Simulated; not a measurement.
# Gaps and decay in InP/GaAs stacks, part 2 of 4

Wanted: band edges and complex bands along the stacking of InP/GaAs. The crystals are InP zinc blende(001) and GaAs zinc blende(001), on a common net of side 4.14 Å (-1.8 % and +1.8 % against typed lattice constants near PBE's). Layer spacings come from each crystal relaxed along the normal on that net, and the joins take bond lengths estimated from both crystals. The stacks are then relaxed. The first steps treat the bulk crystals alone. r2SCAN has lattice constants of its own, so the true strain differs.

r2SCAN DFT, plane waves, PAW files (the session's first sound run).

So far, gap on path (eV): step 3 (band edges, strain -0.0176, crystal InP zinc blende(001)) 1.05.

## 4. Relaxing along the normal, strain 0.0182, crystal GaAs zinc blende(001)

System of this step: GaAs. Symmetry: I-4m2, No. 119, tetragonal system. Conventional cell: a = 4.140 Å, b = 4.140 Å, c = 5.677 Å, α = 90.00°, β = 90.00°, γ = 90.00°. Nearest to Ga lie 4 As at 2.51 Å. Nearest to As lie 4 Ga at 2.51 Å. Farther neighbours are not listed.

The crystal is held to the common net and relaxed along the normal.

Contents of input.yaml:

```yaml
crystal:
  lattice:
    - [4.14, 0.0, 0.0]
    - [0.0, 4.14, 0.0]
    - [0.0, 0.0, 5.6766090962]
  atoms:
    - { symbol: Ga, position: [0.0, 0.0, 0.0] }
    - { symbol: As, position: [0.5, 0.0, 0.25] }
    - { symbol: Ga, position: [0.5, 0.5, 0.5] }
    - { symbol: As, position: [0.0, 0.5, 0.75] }
kpoints:
  mp_grid: { grid: [6, 6, 4] }
scf:
  occupations: { method: fixed }
  max_iter: 120
hamiltonian:
  xc: r2scan
output: {}
relax:
  f_tol: 0.01
  max_steps: 40
  cell: { fix: [a, b, angles] }
```

Run with:

```sh
dft run input.yaml --threads 4 --pin off --max-ram 10240MiB --backend cpu --events-out ev --progress --plain --runs-dir out
```

Numbers of over 12 decimals in the logs are rounded to 6 here.

The log of the run:

```text
[...]
Crystal: 4 atoms, lattice volume = 97.295 Å³
Basis set: ecut = 500 eV, 2469 PW (Γ), exchange–correlation on 128×128×180 points (64 copies of the dense FFT grid, shifted against one another)
Bands: 34, of which v1, the nominal top of the filled ones, is band 28 counted from 1 (27 counted from 0)
Symmetry: 16 space group operations
[...]
k-points: 30 of 144 (time reversal used)
[...]
SCF iter   1: F=—  HF=-17311.391871 eV  |F-HF|=—  |Δ(HF+E_count)|=         —  Δρ=7.90e-3  dr2=2.23e-2  dr2_τ=6.64e-3  ethr=1.77e-3  ⟨swp⟩=4.3  Hψ=3377  notcnv=0  defer=98
[...]
SCF iter   8: F=-17311.403117 eV  HF=-17311.403117 eV  |F-HF|=1.09e-10  |Δ(HF+E_count)|=   3.37e-9  Δρ=1.26e-6  dr2=2.58e-9  dr2_τ=1.67e-11  ethr=1.79e-10  ⟨swp⟩=4.0  Hψ=3587  notcnv=0
SCF 1 converged in 8 iterations: F = -17311.403117 eV  dr2 = 2.58e-9
[...]
relax step   1: F+E_penalty+E_count = -17311.40311684 eV  Δ(F+E_penalty+E_count) = +0.000e0 eV  max|allowed force component| = 2.429e-17 eV/Å  Δτ_max = 0.0000 Å  P = -4.187 GPa  Ω = 97.295 Å³  fix = [a, b, alpha, beta, gamma]  reactions: a -4.773, b -4.773 GPa  (8 SCF iters, dr2 threshold 1.00e-7 eV, accepted)
Crystal: 4 atoms, lattice volume = 94.123 Å³
Basis set: ecut = 500 eV, 2405 PW (Γ), exchange–correlation on 128×128×180 points (64 copies of the dense FFT grid, shifted against one another)
[...]
SCF iter   7: F=-17311.433143 eV  HF=-17311.433143 eV  |F-HF|=1.57e-9  |Δ(HF+E_count)|=   7.83e-8  Δρ=8.76e-6  dr2=6.19e-8  dr2_τ=3.76e-10  ethr=7.14e-10  ⟨swp⟩=4.9  Hψ=3942  notcnv=0
SCF 2 converged in 7 iterations: F = -17311.433143 eV  dr2 = 6.19e-8
relax step   2: F+E_penalty+E_count = -17311.43314287 eV  Δ(F+E_penalty+E_count) = -3.003e-2 eV  max|allowed force component| = 9.465e-17 eV/Å  Δτ_max = 0.0000 Å  P = -2.333 GPa  Ω = 94.123 Å³  energy of the carried Pulay correction = +7.267e-4 eV  fix = [a, b, alpha, beta, gamma]  reactions: a -3.545, b -3.545 GPa  (7 SCF iters, dr2 threshold 4.00e-7 eV, accepted)
Crystal: 4 atoms, lattice volume = 94.217 Å³
[...]
SCF iter   5: F=-17311.433147 eV  HF=-17311.433147 eV  |F-HF|=4.45e-9  |Δ(HF+E_count)|=   2.72e-8  Δρ=4.26e-6  dr2=1.67e-8  dr2_τ=1.25e-10  ethr=3.82e-11  ⟨swp⟩=4.9  Hψ=3941  notcnv=0
SCF 3 converged in 5 iterations: F = -17311.433147 eV  dr2 = 1.67e-8
relax step   3: F+E_penalty+E_count = -17311.43314733 eV  Δ(F+E_penalty+E_count) = -4.456e-6 eV  max|allowed force component| = 1.156e-16 eV/Å  Δτ_max = 0.0000 Å  P = -2.392 GPa  Ω = 94.217 Å³  energy of the carried Pulay correction = +7.048e-4 eV  fix = [a, b, alpha, beta, gamma]  reactions: a -3.587, b -3.587 GPa  (5 SCF iters, dr2 threshold 2.14e-8 eV, accepted)
[...]
SCF iter   6: F=-17311.432524 eV  HF=-17311.432524 eV  |F-HF|=3.64e-12  |Δ(HF+E_count)|=  2.00e-10  Δρ=2.29e-7  dr2=2.09e-11  dr2_τ=4.99e-13  ethr=1.00e-12  ⟨swp⟩=4.0  Hψ=3483  notcnv=0
SCF 4 converged in 6 iterations: F = -17311.432524 eV  dr2 = 2.09e-11
relax step   4: F+E_penalty+E_count = -17311.43252373 eV  Δ(F+E_penalty+E_count) = +6.236e-4 eV  max|allowed force component| = 1.277e-16 eV/Å  Δτ_max = 0.0000 Å  P = -2.398 GPa  Ω = 94.217 Å³  fix = [a, b, alpha, beta, gamma]  reactions: a -3.590, b -3.590 GPa  stress off target by 1.35e-2 GPa on what of the cell is left free  SCF on the basis re-selected at this cell (its energy is not comparable with the rows above)  (6 SCF iters)
[...]
SCF converged after 6 iterations
Free energy (F): -17311.432524 eV
[...]
Internal energy: -17311.432524 eV  (E = F + TS)
E sigma→0 (E₀):  -17311.432524 eV
Fermi energy:    7.599911 eV
[...]
--- Stress (GPa, compression-positive) ---
       -3.590476       0.000000       0.000000
        0.000000      -3.590476       0.000000
       -0.000000       0.000000      -0.013491
  P = ⅓ Tr σ = -2.3981 GPa (-23.981 kbar)
--- Relaxed structure (3 steps of the walk, 3 accepted, 1 SCFs on fresh bases) ---
[...]
cell:  # Å, volume = 94.2170 Å³
    - [4.14, 0.0, 0]
    - [0.0, 4.14, 0]
    - [0, 0, 5.497035]
  atoms:
    - { symbol: Ga, position: [0, 0, 0] }
    - { symbol: As, position: [0.500000, 0, 0.250000] }
    - { symbol: Ga, position: [0.500000, 0.500000, 0.500000] }
    - { symbol: As, position: [0, 0.500000, 0.750000] }
```

The job ended after 18 s (4 threads of Arm Neoverse V1, shared host; peak memory 0.57 GiB).

Relaxation path:

```tsv
step	energy less that of the first step (eV)	largest force component (eV/Å)	pressure (GPa)	volume (Å³)
1	0.0000	0.0000	-4.19	97.29
2	-0.0300	0.0000	-2.33	94.12
3	-0.0300	0.0000	-2.39	94.22
4*	-0.0294	0.0000	-2.40	94.22
```

Relaxation steps marked * repeat the geometry before them on a plane-wave basis chosen anew for their cell, so energy and pressure can jump there.

The run keeps the 16 symmetry operations that it works with, so distortions that break them were not tested.

```tsv
conventional cell, symmetrised	before	after	change
a (Å)	4.140	4.140	+0.0 %
b (Å)	4.140	4.140	+0.0 %
c (Å)	5.677	5.497	-3.2 %
volume (Å³/atom)	24.32	23.55	-3.2 %
```

Final coordinates:

```cif
data_structure
_symmetry_space_group_name_H-M 'P 1'
_symmetry_Int_Tables_number 1
_cell_length_a 4.1400
_cell_length_b 4.1400
_cell_length_c 5.4970
_cell_angle_alpha 90.000
_cell_angle_beta 90.000
_cell_angle_gamma 90.000
_cell_volume 94.22
loop_
_atom_site_label
_atom_site_type_symbol
_atom_site_fract_x
_atom_site_fract_y
_atom_site_fract_z
_atom_site_occupancy
Ga1 Ga 0.00000 0.00000 0.00000 1
As2 As 0.50000 0.00000 0.25000 1
Ga3 Ga 0.50000 0.50000 0.50000 1
As4 As 0.00000 0.50000 0.75000 1
```

Numbers from this step:

```
free energy  : -17311.4325 eV
Fermi energy : 7.600 eV
pressure     : -2.398 GPa
```

The cell shrank by 3.2 % in volume.

## 5. Band edges, strain 0.0182, crystal GaAs zinc blende(001)

The band edges of the next crystal.

Changes to input.yaml since step 4:

```diff
@@ -4,3 +4,3 @@
     - [0.0, 4.14, 0.0]
-    - [0.0, 0.0, 5.6766090962]
+    - [0.0, 0.0, 5.4970351396]
   atoms:
@@ -12,2 +12,3 @@
   mp_grid: { grid: [6, 6, 4] }
+  band_path: { path: [VBM, CBM], npoints: 24 }
 scf:
@@ -17,6 +18,7 @@
   xc: r2scan
-output: {}
-relax:
-  f_tol: 0.01
-  max_steps: 40
-  cell: { fix: [a, b, angles] }
+output:
+  eigenvalues: true
+checkpoint:
+  write: GaAs.run
+  compress: false
+  write_wavefunctions: false
```

The log of the run:

```text
[...]
Crystal: 4 atoms, lattice volume = 94.217 Å³
Basis set: ecut = 500 eV, 2405 PW (Γ), exchange–correlation on 128×128×180 points (64 copies of the dense FFT grid, shifted against one another)
Bands: 34, of which v1, the nominal top of the filled ones, is band 28 counted from 1 (27 counted from 0)
Symmetry: 16 space group operations
[...]
k-points: 30 of 144 (time reversal used)
[...]
SCF iter   1: F=—  HF=-17311.418479 eV  |F-HF|=—  |Δ(HF+E_count)|=         —  Δρ=7.98e-3  dr2=2.21e-2  dr2_τ=7.46e-3  ethr=1.77e-3  ⟨swp⟩=4.2  Hψ=3379  notcnv=0  defer=100
[...]
SCF iter   8: F=-17311.432524 eV  HF=-17311.432524 eV  |F-HF|=6.91e-11  |Δ(HF+E_count)|=   8.72e-9  Δρ=1.18e-6  dr2=2.12e-9  dr2_τ=1.49e-11  ethr=1.79e-10  ⟨swp⟩=8.6  Hψ=3671  notcnv=0
SCF 1 converged in 8 iterations: F = -17311.432524 eV  dr2 = 2.12e-9
[...]
SCF converged after 8 iterations
Free energy (F): -17311.432524 eV
[...]
Internal energy: -17311.432524 eV  (E = F + TS)
E sigma→0 (E₀):  -17311.432524 eV
Fermi energy:    7.599897 eV
[...]
--- Band table (eV; the first three rows and the last of 30) ---
  k-point 0: bands = [... 24 lower, 4.4898, 7.2695, 7.2695, 7.5999, 8.0350, 8.9516, 8.9749, 11.3177, ... 2 higher]
  k-point 1: bands = [... 24 lower, 4.7636, 5.5669, 6.6119, 6.6119, 8.7974, 9.8144, 9.8674, 10.7399, ... 2 higher]
  k-point 2: bands = [... 24 lower, 5.5383, 5.5383, 5.5383, 5.5383, 9.3199, 9.3199, 11.0038, 11.0038, ... 2 higher]
  k-point 29: bands = [... 24 lower, 3.9520, 3.9520, 4.1409, 4.1409, 12.6472, 12.6472, 12.8297, 12.8297, ... 2 higher]
```

Run time: 19 s. Hardware: 4 threads; peak memory 0.55 GiB.

This step gave:

| Item | Value |
| --- | --- |
| gap on the k-mesh | 0.4351 eV |
| gap on path | 0.4351 eV, by band count; negative where bands overlap |

Levels at VBM (eV): -6.75, -3.11, -3.11, -0.33, -0.33, 0.00, 0.44, 1.35, 1.38, 3.72, 3.90, 3.90.

The searched edges give 0.435 eV, as on the mesh.

## 6. Relaxing the interfaces, stack InP 4 / GaAs 4, atomic layers of each crystal 4×4

System of this step: InP (4) / GaAs (4). The cell holds 8 atoms: 2 In, 2 P, 2 Ga and 2 As. Its edges and angles: a = 4.140 Å, b = 4.140 Å, c = 11.420 Å, α = 90.0°, β = 90.0°, γ = 90.0°. Regions: 0: InP, 4 atoms (2 In and 2 P); 1: GaAs, 4 atoms (2 Ga and 2 As). The structure's axis is c.

The stack is relaxed at a fixed cell, since the spacings at the joins were only estimated. The total length stays as laid.

Contents of input.yaml:

```yaml
crystal:
  lattice:
    - [4.14, 0.0, 0.0]
    - [0.0, 4.14, 0.0]
    - [0.0, 0.0, 11.4201487662]
  atoms:
    - { symbol: In, position: [0.0, 0.0, 0.0] }
    - { symbol: P, position: [0.5, 0.0, 0.1304844441] }
    - { symbol: In, position: [0.5, 0.5, 0.2609688883] }
    - { symbol: P, position: [0.0, 0.5, 0.3914533324] }
    - { symbol: Ga, position: [0.0, 0.0, 0.4902673553] }
    - { symbol: As, position: [0.5, 0.0, 0.6106036848] }
    - { symbol: Ga, position: [0.5, 0.5, 0.7309400143] }
    - { symbol: As, position: [0.0, 0.5, 0.8512763438] }
kpoints:
  mp_grid: { grid: [6, 6, 2] }
scf:
  occupations: { method: fixed }
  max_iter: 120
hamiltonian:
  xc: r2scan
output:
  eigenvalues: false
  forces: true
relax:
  f_tol: 0.02
  max_steps: 40
```

The log of the run:

```text
settings of this run that can trade accuracy for cost: output.eigenvalues: false. Do not mix this run's numbers with those of runs without the same settings; the input reference describes each key
[...]
Crystal: 8 atoms, lattice volume = 195.737 Å³
Basis set: ecut = 500 eV, 5001 PW (Γ), exchange–correlation on 128×128×360 points (64 copies of the dense FFT grid, shifted against one another)
Bands: 56, of which v1, the nominal top of the filled ones, is band 46 counted from 1 (45 counted from 0)
Symmetry: 4 space group operations
[...]
k-points: 32 of 72
[...]
SCF iter   1: F=—  HF=-30054.755877 eV  |F-HF|=—  |Δ(HF+E_count)|=         —  Δρ=7.48e-3  dr2=7.57e-2  dr2_τ=2.89e-2  ethr=1.77e-3  ⟨swp⟩=5.3  Hψ=6137  notcnv=0  defer=230
[...]
SCF iter   6: F=-30054.781842 eV  HF=-30054.781841 eV  |F-HF|=1.08e-6  |Δ(HF+E_count)|=   6.43e-6  Δρ=4.45e-5  dr2=5.12e-6  dr2_τ=9.73e-8  ethr=1.09e-8  ⟨swp⟩=5.0  Hψ=6534  notcnv=0
SCF 1 converged in 6 iterations: F = -30054.781842 eV  dr2 = 5.12e-6
[...]
relax step   1: F+E_penalty+E_count = -30054.78184245 eV  Δ(F+E_penalty+E_count) = +0.000e0 eV  max|allowed force component| = 8.066e-1 eV/Å  Δτ_max = 0.0000 Å  (6 SCF iters, dr2 threshold 1.00e-5 eV, accepted)
[...]
SCF iter   6: F=-30054.804910 eV  HF=-30054.804914 eV  |F-HF|=3.80e-6  |Δ(HF+E_count)|=   2.62e-5  Δρ=5.92e-5  dr2=7.52e-6  dr2_τ=2.06e-7  ethr=4.42e-8  ⟨swp⟩=5.0  Hψ=6629  notcnv=0
SCF 2 converged in 6 iterations: F = -30054.804910 eV  dr2 = 7.52e-6
relax step   2: F+E_penalty+E_count = -30054.80491027 eV  Δ(F+E_penalty+E_count) = -2.307e-2 eV  max|allowed force component| = 8.767e-1 eV/Å  Δτ_max = 0.1305 Å  (6 SCF iters, dr2 threshold 4.07e-5 eV, accepted)
SCF iter   1: F=—  HF=-30054.716254 eV  |F-HF|=—  |Δ(HF+E_count)|=         —  Δρ=4.64e-3  dr2=2.42e-2  dr2_τ=1.52e-1  ethr=2.49e-4  ⟨swp⟩=5.2  Hψ=4113  notcnv=0  defer=192
[...]
SCF iter   5: F=-30054.870011 eV  HF=-30054.870007 eV  |F-HF|=4.38e-6  |Δ(HF+E_count)|=   5.10e-5  Δρ=8.50e-5  dr2=1.35e-5  dr2_τ=4.14e-7  ethr=5.22e-8  ⟨swp⟩=3.3  Hψ=7333  notcnv=0
SCF 3 converged in 5 iterations: F = -30054.870011 eV  dr2 = 1.35e-5
relax step   3: F+E_penalty+E_count = -30054.87001116 eV  Δ(F+E_penalty+E_count) = -6.510e-2 eV  max|allowed force component| = 1.570e-1 eV/Å  Δτ_max = 0.0636 Å  (5 SCF iters, dr2 threshold 4.80e-5 eV, accepted)
[...]
relax step   4: F+E_penalty+E_count = -30054.87191664 eV  Δ(F+E_penalty+E_count) = -1.905e-3 eV  max|allowed force component| = 4.264e-2 eV/Å  Δτ_max = 0.0139 Å  (5 SCF iters, dr2 threshold 1.54e-6 eV, accepted)
SCF iter   1: F=—  HF=-30054.871779 eV  |F-HF|=—  |Δ(HF+E_count)|=         —  Δρ=2.62e-4  dr2=6.18e-5  dr2_τ=1.47e-4  ethr=7.14e-7  ⟨swp⟩=3.0  Hψ=3453  notcnv=0  defer=192
[...]
SCF iter   5: F=-30054.872071 eV  HF=-30054.872071 eV  |F-HF|=1.34e-8  |Δ(HF+E_count)|=   1.25e-7  Δρ=4.36e-6  dr2=4.06e-8  dr2_τ=6.11e-10  ethr=1.09e-10  ⟨swp⟩=3.8  Hψ=6882  notcnv=0
SCF 5 converged in 5 iterations: F = -30054.872071 eV  dr2 = 4.06e-8
relax step   5: F+E_penalty+E_count = -30054.87207149 eV  Δ(F+E_penalty+E_count) = -1.549e-4 eV  max|allowed force component| = 6.074e-3 eV/Å  Δτ_max = 0.0042 Å  (5 SCF iters, accepted)
[...]
SCF iter   2: F=-30054.872071 eV  HF=-30054.872071 eV  |F-HF|=9.15e-9  |Δ(HF+E_count)|=   1.01e-8  Δρ=2.65e-6  dr2=1.67e-8  dr2_τ=1.59e-10  ethr=4.41e-11  ⟨swp⟩=4.0  Hψ=5177  notcnv=0
SCF 6 converged in 2 iterations: F = -30054.872071 eV  dr2 = 1.67e-8
SCF converged after 2 iterations
Free energy (F): -30054.872071 eV
[...]
Internal energy: -30054.872071 eV  (E = F + TS)
E sigma→0 (E₀):  -30054.872071 eV
Fermi energy:    7.098429 eV
[...]
--- Forces (eV/Å), atoms counted from 1 ---
  atom   1  In     0.00000000     0.00000000    -0.00015317
  atom   2  P      0.00000000     0.00000000    -0.00311677
  atom   3  In     0.00000000     0.00000000     0.00229727
  atom   4  P      0.00000000     0.00000000    -0.00025269
  atom   5  Ga     0.00000000     0.00000000    -0.00202971
  atom   6  As     0.00000000     0.00000000     0.00160604
  atom   7  Ga     0.00000000     0.00000000     0.00604212
  atom   8  As     0.00000000     0.00000000    -0.00437209
  max |Σ_I F_I| component: 2.10e-5 eV/Å
--- Relaxed structure (5 steps of the walk, 5 accepted, 0 SCFs on fresh bases) ---
  F+E_penalty+E_count = -30054.87207149 eV   max|allowed force component| = 6.074e-3 eV/Å
  atoms:
    - { symbol: In, position: [0.0, 0.0, -0.00498342] }
    - { symbol: P, position: [0.500000, 0.0, 0.125070] }
    - { symbol: In, position: [0.500000, 0.500000, 0.255188] }
    - { symbol: P, position: [0.0, 0.500000, 0.386201] }
    - { symbol: Ga, position: [0.0, 0.0, 0.496679] }
    - { symbol: As, position: [0.500000, 0.0, 0.616393] }
    - { symbol: Ga, position: [0.500000, 0.500000, 0.736280] }
    - { symbol: As, position: [0.0, 0.500000, 0.855168] }
[...]
```

The job ended after 60 s (4 threads; peak memory 1.1 GiB; 3.9 min of CPU time).

Step by step:

```tsv
step	energy less that of the first step (eV)	largest force component (eV/Å)
1	0.0000	0.8066
2	-0.0231	0.8767
3	-0.0882	0.1570
4	-0.0901	0.0426
5	-0.0902	0.0061
```

Forces are held to the 4 operations that the run works with; a distortion that breaks them can't arise in this run.

The atoms that moved most (Å):

```tsv
atom	dx	dy	dz	length
Ga5	0.000	0.000	0.073	0.073
As6	0.000	0.000	0.066	0.066
In3	0.000	0.000	-0.066	0.066
P2	0.000	0.000	-0.062	0.062
Ga7	0.000	0.000	0.061	0.061
P4	0.000	0.000	-0.060	0.060
In1	0.000	0.000	-0.057	0.057
As8	0.000	0.000	0.044	0.044
```

This step gave:

```
free energy  : -30054.8721 eV
Fermi energy : 7.098 eV
```

The largest force component on a free atom ends at 0.0061 eV/Å.

(Continued in part 3 of 4.)

[Logs are printed without paths, hosts, clocks, repeated set-up lines and the standing remarks that a program may print on its own settings, such as how far it seeks lower states.]

[Hosts, paths, dates, database ids (printed as entryN), source tags and the programs' standing remarks are cut or masked in the printed files.]
